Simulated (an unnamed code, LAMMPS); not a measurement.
# How settings change the result for ionic liquid triethylsulfonium TFSI- with water at 300 K (120 atoms), part 4 of 4

Aim: see how far forces, energy, pressure and gap of ionic liquid triethylsulfonium TFSI- with water at 300 K (120 atoms) move when the settings change, and what each change costs. A setting counts as converged where the r.m.s. difference of forces stays under 1 % of the r.m.s. force.

unnamed code; Kohn-Sham DFT, PBE+D4, PAW (set soft_2), plane waves.

The cell: 24 C, 9 S, 51 H, 3 N, 15 O and 18 F. The network of contacts between molecules at the start is that of the classical potential that made the cell. The density was typed from a rule of thumb and may lie off the real one at this temperature. Only the Γ point is sampled in the main run, in a cell whose shortest periodic width is 11 Å.

So far, gap on the k-mesh (eV): step 14 (the reference in detail) 2.60.

## 15. Distances and neighbours

These statistics describe the geometry on which the runs were made.

Density 1.45 g/cm³, 11.96 Å³ an atom.

g(r), total and by pair (bins of 0.2 Å):

```csv
r (Å),total,H-H,H-C,H-F,H-O,H-S,H-N
0.90,0.08,0.00,0.00,0.00,0.79,0.00,0.00
1.10,3.38,0.00,17.65,0.00,3.55,0.00,0.00
1.30,0.78,0.00,0.00,0.00,0.00,0.00,0.00
1.50,0.92,0.00,0.00,0.00,0.00,0.00,0.00
1.70,0.92,4.03,0.00,0.00,0.78,0.00,0.00
1.90,0.63,1.57,0.12,0.00,0.42,0.00,0.00
2.10,0.94,0.49,3.38,0.13,0.18,0.00,0.00
2.30,0.77,2.02,1.02,0.11,0.14,1.36,0.00
2.50,1.16,1.97,0.07,1.10,0.47,2.43,0.00
2.70,1.02,0.99,0.76,0.53,0.61,0.67,0.00
2.90,1.16,1.33,1.17,0.87,0.80,1.78,0.00
3.10,0.98,1.32,1.37,0.77,1.07,0.65,0.00
3.30,0.67,0.73,0.93,0.40,0.54,0.35,0.34
3.50,0.84,0.98,0.79,0.71,1.39,0.80,0.90
3.70,0.96,1.21,1.09,0.59,0.82,1.43,0.56
3.90,0.97,0.89,0.95,1.06,0.83,1.07,0.74
4.10,1.05,1.17,1.26,0.89,1.29,1.04,1.31
4.30,0.84,1.02,0.89,0.80,0.77,0.54,0.40
4.50,1.07,1.15,1.43,0.77,0.96,1.23,1.65
4.70,1.12,1.21,1.04,1.39,0.78,1.24,1.16
4.90,1.10,1.27,1.29,1.09,1.17,0.83,0.92
5.10,1.07,0.88,1.19,1.08,1.18,1.15,1.58
5.30,0.98,0.92,0.91,0.95,0.90,1.50,0.95
5.50,0.95,0.80,1.04,0.94,0.96,1.16,0.50
```

Bonds by pair of elements; cutoffs follow the first minimum of g(r), held within bounds set by covalent radii, and pairs that aren't listed don't count as bonded:

```csv
pair A-B,cutoff (Å),bonds,mean length (Å),spread (Å),shortest (Å),B about A,A about B
H-C,1.34,45,1.09,0.034,1.03,0.882,1.88
H-O,1.21,6,1,0,1,0.118,0.4
C-C,1.85,9,1.52,0.022,1.49,0.75,0.75
C-F,1.62,18,1.36,0.022,1.31,0.75,1
C-S,2.21,15,1.82,0.047,1.70,0.625,1.67
O-S,1.88,12,1.46,0.013,1.43,0.8,1.33
S-N,2.02,6,1.58,0.033,1.53,0.667,2
```

How many atoms have how many bonded neighbours:

```csv
element,mean,1,2,3,4
C,4,0,0,0,24
F,1,18,0,0,0
H,1,51,0,0,0
N,2,0,3,0,0
O,1.2,12,3,0,0
S,3.67,0,0,3,6
```

Bond angles, per cent of each kind in bins of 5°:

```csv
angle (°),C-C-H,H-C-H,F-C-S,F-C-F,H-C-S
95–100,2.2,0.0,0.0,0.0,5.6
100–105,11.1,25.0,0.0,44.4,11.1
105–110,40.0,38.9,16.7,44.4,33.3
110–115,28.9,33.3,55.6,11.1,38.9
115–120,17.8,2.8,27.8,0.0,11.1
```

Bond angles (no mean is given where the spread exceeds 20°):

```csv
angle,count,mean (°),spread (°)
C-C-H,45,110,4.2
H-C-H,36,108,4
F-C-S,18,113,2.7
F-C-F,18,106,2.8
H-C-S,18,110,4.2
```

Bond length by coordination (bonds to H left out):

```csv
element,coordination,atoms,mean bond length (Å)
O,1,12,1.46
S,3,3,1.83
S,4,6,1.57
```

For some of the pairs, g(r) has its first main peak near 1.8 Å (H-H), 1.1 Å (H-C), 1.0 Å (H-O) and 2.4 Å (H-S). By these cutoffs all C atoms have 4, all F atoms have 1, all H atoms have 1 and all N atoms have 2 bonded neighbours. The C-C-H angle averages 110° with a spread of 4°.

A closer look about C93, which bears the longest force: 15 atoms, nearest first, numbered in the order of the input, with positions taken from that point.

```csv
atom,x,y,z,distance (Å),bonds,intrinsic-atomic-orbital charge (e),Fx,Fy,Fz (eV/Å)
C93,0.00,0.00,0.00,0.00,4,0.53,1.84,-3.21,-3.35
F94,1.37,-0.16,-0.06,1.38,1,-0.25,-1.81,0.21,-0.17
F95,-0.49,-1.26,0.26,1.38,1,-0.28,-0.32,0.76,0.00
F96,-0.43,0.30,-1.29,1.39,1,-0.26,0.25,-0.06,1.54
S90,-0.46,1.21,1.18,1.76,4,2.14,-0.23,3.04,0.95
O92,-0.69,2.42,0.41,2.54,1,-0.91,0.70,0.36,-0.03
O91,-1.68,0.74,1.81,2.58,1,-0.91,-0.11,-0.76,0.74
N82,0.89,1.36,2.08,2.64,2,-1.03,-1.82,-0.09,-1.01
O84,1.21,-1.23,2.21,2.80,1,-0.89,-0.01,0.52,0.52
S83,1.04,0.03,2.94,3.12,4,2.12,-3.52,-2.24,1.45
F74,-2.91,0.87,-0.78,3.14,1,-0.29,-0.87,0.21,-1.24
F79,1.58,0.98,-2.61,3.20,1,-0.30,0.76,0.28,-1.22
H59,-2.28,-2.01,-1.22,3.28,1,0.19,0.25,-0.03,-0.54
F81,2.85,1.35,-0.99,3.31,1,-0.24,1.38,0.56,1.15
H60,-1.32,-1.48,-2.66,3.32,1,0.21,-0.40,-0.87,0.54
```

The column of bonds counts only the pairs H-C within 1.34 Å, H-O within 1.21 Å, C-C within 1.85 Å, C-F within 1.62 Å, C-S within 2.21 Å, O-S within 1.88 Å, S-N within 2.02 Å; other neighbours, such as metal atoms beside each other in a compound, aren't counted, and periodic images can show an atom twice.

## 16. What came out

```
free energy per atom                             : -326.2544 eV/atom
pressure                                         : 1.723 GPa
r.m.s. force component                           : 0.9968 eV/Å
gap (highest filled to lowest empty level) : 2.595 eV
wall time of the 10 DFT runs                     : 8.4 min
```

Tightening the reference moves its forces by 0.39 % with a cutoff of 500 eV and 0.17 % with the k-mesh 2×2×2, within the tolerance. Of the other numerical variants, scf.eigensolver.kind = "davidson" and scf.occupations.method = "tetrahedron_uncorrected" (6.0e-4 %) stays within 1 % of the reference; cutoff 300 eV (8.9 %) lies over 1 %. Among the changes of functional, dispersion, potentials or spin set against this reference, functional r2SCAN+D4 (500 eV) moves the forces most, by 248 meV/Å r.m.s. (25 %).

Between filled and empty levels lie 2.60 eV (at Γ alone); a semilocal functional tends to put such gaps too low. In a disordered cell it changes from sample to sample and from frame to frame. Counting bonds as in the table, all C atoms have 4, all F atoms have 1, all H atoms have 1 and all N atoms have 2 bonded neighbours.

**Limits.** The force components of 1.00 eV/Å r.m.s. hold both thermal displacement and the mismatch between the potential that made the cell and DFT, above all in bond lengths inside molecules. The pressure of 1.7 GPa is that of one thermal frame, in which the classical model's bond lengths enter as well as the volume, without the kinetic term and with the strain of bonds inside molecules.

Measured cost of this study's runs, whether or not they are used above (H17C8S3NO5F6, 120 atoms), on shared hosts:

| program | run | level | k-mesh | cutoff | hardware | runs | wall time |
| --- | --- | --- | --- | --- | --- | --- | --- |
| unnamed code | SCF and DOS | PBE+D4 | 1×1×1 | 420 eV | 4 threads of Arm Neoverse V2 | 2 | 23 to 41 s each |
| unnamed code | SCF and DOS (altered settings) | PBE+D4 | 1×1×1 | 300 eV | 4 threads of Arm Neoverse V2 | 1 | 15 s |
| unnamed code | SCF and DOS | PBE | 1×1×1 | 420 eV | 4 threads of Arm Neoverse V2 | 1 | 20 s |
| unnamed code | SCF and DOS | PBE+D4 | 2×2×2 | 420 eV | 4 threads of Arm Neoverse V2 | 1 | 3 min |
| unnamed code | SCF and DOS | BLYP+D4 | 1×1×1 | 420 eV | 4 threads of Arm Neoverse V2 | 1 | 35 s |
| unnamed code | SCF and DOS | RPBE+D4 | 1×1×1 | 420 eV | 4 threads of Arm Neoverse V2 | 1 | 21 s |
| unnamed code | SCF and DOS | PBE+D4 | 1×1×1 | 1050 eV | 4 threads of Arm Neoverse V2 | 1 | 86 s |
| unnamed code | SCF and DOS | PBE+D4 | 1×1×1 | 500 eV | 4 threads of Arm Neoverse V2 | 1 | 26 s |
| unnamed code | SCF and DOS | r2SCAN+D4 | 1×1×1 | 500 eV | 4 threads of Arm Neoverse V2 | 1 | 59 s |

[Logs are printed without paths, hosts, clocks, repeated set-up lines and the standing remarks that a program may print on its own settings, such as how far it seeks lower states.]

[Hosts, paths, dates, database ids (printed as entryN), source tags and the programs' standing remarks are cut or masked in the printed files.]
